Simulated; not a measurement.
# AlN (2H polytype, cell built by hand): band edges, effective masses and transport, part 3 of 4

Wanted: the gap, valleys, effective masses and constant-relaxation-time transport of AlN (2H polytype, cell built by hand).

DFT r2SCAN, scalar-relativistic, plane waves, PAW; PAW set soft_1.

So far, gap on the ground-state mesh (eV): step 2 (a first look on a coarse mesh) 4.77; step 3 (relaxing cell and atoms, k-mesh 9×9×4, smearing width 0.02 eV) 4.87. The relaxed cell has a = 3.106, c = 4.978 Å (conventional setting).

## Step 6: Search between mesh points

An extremum need not lie on a mesh point. Small steps around each candidate give slope and curvature, and a Newton step moves towards the true extremum.

input.yaml reads:

```yaml
crystal:
  lattice:
    - [3.1064650533, 0.0, 0.0]
    - [-1.5532325266, 2.6902776521, 0.0]
    - [0.0, 0.0, 4.9781435085]
  atoms:
    - { symbol: Al, position: [0.3333333333, 0.6666666667, -0.0033069342] }
    - { symbol: Al, position: [0.6666666667, 0.3333333333, 0.4966930658] }
    - { symbol: "N", position: [0.3333333333, 0.6666666667, 0.3783069342] }
    - { symbol: "N", position: [0.6666666667, 0.3333333333, 0.8783069342] }
kpoints:
  mp_grid: { grid: [9, 9, 4] }
hamiltonian:
  xc: r2scan
  pseudopotentials: { kind: paw, paw: { folder: soft_1 } }
scf:
  occupations: { method: gaussian, width: 0.01 }
  n_extra_bands: 10
output:
  eigenvalues: true
  eigenstates:
    kpoints:
      - [0.0, -0.5, 0.3]
      - [0.03120104, -0.51560052, 0.3]
      - [0.0, -0.472979107, 0.3]
      - [0.0, -0.5, 0.35]
      - [0.022062467, -0.491924577, 0.3]
      - [0.022062467, -0.53013789, 0.3]
      - [0.022062467, -0.511031233, 0.335355339]
      - [0.022062467, -0.511031233, 0.264644661]
      - [0.0, -0.480893343, 0.335355339]
      - [0.0, -0.480893343, 0.264644661]
      - [-0.03120104, -0.48439948, 0.3]
      - [0.0, -0.527020893, 0.3]
      - [0.0, -0.5, 0.25]
      - [-0.022062467, -0.508075423, 0.3]
      - [-0.022062467, -0.46986211, 0.3]
      - [-0.022062467, -0.488968767, 0.264644661]
      - [-0.022062467, -0.488968767, 0.335355339]
      - [0.0, -0.519106657, 0.264644661]
      - [0.0, -0.519106657, 0.335355339]
basis:
  ecutwfc: 600.0
checkpoint:
  read: start.run
  write: ck
  compress: false
  write_wavefunctions: false
  write_every: 100000
```

Command:

```
> dft run input.yaml --threads 4 --pin off --max-ram 9216MiB --backend cpu --events-out ev --progress --plain --runs-dir out
```

Numbers of over 12 decimals in the logs are rounded to 6 here.

The program printed:

```text
[...]
Crystal: 4 atoms, lattice volume = 41.604 Å³
Basis set: ecut = 600 eV, 1387 PW (Γ), exchange–correlation on 100×100×160 points (64 copies of the dense FFT grid, shifted against one another)
Bands: 18, of which v1, the nominal top of the filled ones, is band 8 counted from 1 (7 counted from 0)
Symmetry: 12 space group operations
[...]
k-points: 36 of 324 (time reversal used)
[...]
SCF iter   2: F=-1856.975961 eV  HF=-1856.975961 eV  |F-HF|=1.82e-12  |Δ(HF+E_count)|=  2.22e-10  Δρ=2.47e-8  dr2=6.53e-14  dr2_τ=2.78e-14  ethr=1.00e-12  ⟨swp⟩=2.8  Hψ=1396  notcnv=0
SCF 1 converged in 2 iterations: F = -1856.975961 eV  dr2 = 6.53e-14
[...]
SCF converged after 2 iterations
Free energy (F): -1856.975961 eV
[...]
Internal energy: -1856.975961 eV  (E = F + TS)
E sigma→0 (E₀):  -1856.975961 eV
Fermi energy:    9.360381 eV
[...]
--- Band table (eV; the first three rows and the last of 36) ---
  k-point 0: bands = [... 4 lower, 6.0380, 6.6997, 6.6997, 6.9235, 11.7973, 14.4470, 18.5271, 18.9683, ... 6 higher]
  k-point 1: bands = [... 4 lower, 6.1301, 6.1301, 6.5980, 6.5980, 12.7704, 14.5457, 18.1778, 18.9250, ... 6 higher]
  k-point 2: bands = [... 4 lower, 6.3592, 6.3592, 6.3592, 6.3592, 14.1515, 14.1515, 18.2402, 18.2402, ... 6 higher]
  k-point 35: bands = [... 4 lower, 3.0020, 3.0020, 6.1104, 6.1104, 15.0696, 15.0696, 15.5608, 15.5608, ... 6 higher]
```

Elapsed: 4.7 s, on 4 threads of Intel Xeon at 2.50GHz (Skylake/Cascade Lake), shared host; peak memory 0.45 GiB; 15 s of CPU time.

## Step 7: Search between mesh points

input.yaml, the sections that differ from step 6:

```yaml
output:
  eigenvalues: true
  eigenstates:
    kpoints:
      - [0.0, -0.5, 0.332774082]
      - [0.010400347, -0.505200173, 0.332774082]
      - [0.0, -0.490993036, 0.332774082]
      - [0.0, -0.5, 0.349440748]
      - [0.007354156, -0.497308192, 0.332774082]
      - [0.007354156, -0.510045963, 0.332774082]
      - [0.007354156, -0.503677078, 0.344559195]
      - [0.007354156, -0.503677078, 0.320988969]
      - [0.0, -0.493631114, 0.344559195]
      - [0.0, -0.493631114, 0.320988969]
      - [-0.010400347, -0.494799827, 0.332774082]
      - [0.0, -0.509006964, 0.332774082]
      - [0.0, -0.5, 0.316107415]
      - [-0.007354156, -0.502691808, 0.332774082]
      - [-0.007354156, -0.489954037, 0.332774082]
      - [-0.007354156, -0.496322922, 0.320988969]
      - [-0.007354156, -0.496322922, 0.344559195]
      - [0.0, -0.506368886, 0.320988969]
      - [0.0, -0.506368886, 0.344559195]
# crystal, kpoints, hamiltonian, scf, basis, checkpoint: as in step 6
```

The program printed:

```text
[...]
Crystal: 4 atoms, lattice volume = 41.604 Å³
Basis set: ecut = 600 eV, 1387 PW (Γ), exchange–correlation on 100×100×160 points (64 copies of the dense FFT grid, shifted against one another)
Bands: 18, of which v1, the nominal top of the filled ones, is band 8 counted from 1 (7 counted from 0)
Symmetry: 12 space group operations
[...]
k-points: 36 of 324 (time reversal used)
[...]
--- Band table (eV; the first three rows and the last of 36) ---
  k-point 0: bands = [... 4 lower, 6.0380, 6.6997, 6.6997, 6.9235, 11.7973, 14.4470, 18.5271, 18.9683, ... 6 higher]
  k-point 1: bands = [... 4 lower, 6.1301, 6.1301, 6.5980, 6.5980, 12.7704, 14.5457, 18.1778, 18.9250, ... 6 higher]
  k-point 2: bands = [... 4 lower, 6.3592, 6.3592, 6.3592, 6.3592, 14.1515, 14.1515, 18.2402, 18.2402, ... 6 higher]
  k-point 35: bands = [... 4 lower, 3.0020, 3.0020, 6.1104, 6.1104, 15.0696, 15.0696, 15.5608, 15.5608, ... 6 higher]
[key lines of the parts left out:]
SCF converged after 2 iterations
Free energy (F): -1856.975961 eV
Fermi energy:    9.360381 eV
```

The job ended after 5 s (4 threads; peak memory 0.45 GiB; 15 s of CPU time).

## Step 8: Effective masses

Central differences along 13 directions give the curvature at each extremum. Two step lengths are used, which the caption names.

input.yaml, the sections that differ from step 7:

```yaml
output:
  eigenvalues: true
  eigenstates:
    kpoints:
      - [0.0, 0.0, 0.0]
      - [0.003955274, -0.001977637, 0.0]
      - [0.0, 0.003425368, 0.0]
      - [0.0, 0.0, 0.006338369]
      - [0.002796801, 0.0010237, 0.0]
      - [0.002796801, -0.003820501, 0.0]
      - [0.002796801, -0.001398401, 0.004481904]
      - [0.002796801, -0.001398401, -0.004481904]
      [... 204 more points cut here ...]
# crystal, kpoints, hamiltonian, scf, basis, checkpoint: as in step 7
```

The program printed:

```text
[...]
Crystal: 4 atoms, lattice volume = 41.604 Å³
Basis set: ecut = 600 eV, 1387 PW (Γ), exchange–correlation on 100×100×160 points (64 copies of the dense FFT grid, shifted against one another)
Bands: 18, of which v1, the nominal top of the filled ones, is band 8 counted from 1 (7 counted from 0)
Symmetry: 12 space group operations
[...]
k-points: 36 of 324 (time reversal used)
[...]
SCF iter   2: F=-1856.975961 eV  HF=-1856.975961 eV  |F-HF|=1.82e-12  |Δ(HF+E_count)|=  2.22e-10  Δρ=2.47e-8  dr2=6.53e-14  dr2_τ=2.78e-14  ethr=1.00e-12  ⟨swp⟩=2.8  Hψ=1396  notcnv=0
SCF 1 converged in 2 iterations: F = -1856.975961 eV  dr2 = 6.53e-14
[...]
SCF converged after 2 iterations
Free energy (F): -1856.975961 eV
[...]
Internal energy: -1856.975961 eV  (E = F + TS)
E sigma→0 (E₀):  -1856.975961 eV
Fermi energy:    9.360381 eV
[...]
--- Band table (eV; the first three rows and the last of 36) ---
  k-point 0: bands = [... 4 lower, 6.0380, 6.6997, 6.6997, 6.9235, 11.7973, 14.4470, 18.5271, 18.9683, ... 6 higher]
  k-point 1: bands = [... 4 lower, 6.1301, 6.1301, 6.5980, 6.5980, 12.7704, 14.5457, 18.1778, 18.9250, ... 6 higher]
  k-point 2: bands = [... 4 lower, 6.3592, 6.3592, 6.3592, 6.3592, 14.1515, 14.1515, 18.2402, 18.2402, ... 6 higher]
  k-point 35: bands = [... 4 lower, 3.0020, 3.0020, 6.1104, 6.1104, 15.0696, 15.0696, 15.5608, 15.5608, ... 6 higher]
```

The job ended after 13 s (4 threads; peak memory 0.47 GiB; 46 s of CPU time).

This step gave:

* gap: 4.874 eV
* least direct gap at the extrema: 4.874 eV

Principal masses from central differences at 0.008 and 0.03 1/Å; none where several bands meet, where no mass tensor could be fitted or where the gap at the point is too small for a parabola. Band extrema:

```
      band          point      k1      k2      k3  valleys in the zone  degeneracy  E - E_VBM (eV)  direct gap there (eV)  m1 (m_e)  m2 (m_e)  m3 (m_e)  DOS mass of one valley (m_e)  conductivity mass (m_e)  non-parabolicity (1/eV)
conduction              Γ       0       0       0                    1           1           4.874                  4.874     0.297     0.309     0.309                         0.305                    0.305                        -
conduction  (0,-0.5,0.33)       0    -0.5  0.3326                    6           1           5.629                  6.736     0.404     0.447     0.788                         0.522                    0.502                        -
conduction              K  0.3333  0.3333       0                    2           1           5.687                  8.097     0.391     0.644     0.645                         0.546                     0.53                        -
   valence              Γ       0       0       0                    1           1               0                  4.874     0.252      4.55      4.55                          1.73                     0.68                        -
```

Cartesian directions of the cell. Directional masses, by row:

```
      band          point  branch from the edge  offset from the edge (eV)  m along 100 (m_e)  m along 010 (m_e)  m along 001 (m_e)  m along 110 (m_e)  m along 101 (m_e)  m along 011 (m_e)  m along 111 (m_e)
conduction              Γ                     1                          0              0.309              0.309              0.297              0.309              0.303              0.303              0.305
conduction  (0,-0.5,0.33)                     1                          0              0.447              0.788              0.404              0.571              0.425              0.534              0.502
conduction              K                     1                          0              0.645              0.645              0.392              0.645              0.487              0.487               0.53
   valence              Γ                     1                          0               4.36               4.36              0.251               4.36              0.476              0.476               0.69
```

The refined gap is 4.874 eV, within a few meV of the value on the ground-state mesh.

(Continued in part 4 of 4.)

[Launcher and loader lines and one remark on files are left out of these logs.]

[Logs are printed without paths, hosts, clocks, repeated set-up lines and the standing remarks that a program may print on its own settings, such as how far it seeks lower states.]

[Hosts, paths, dates, database ids (printed as entryN), source tags and the programs' standing remarks are cut or masked in the printed files.]
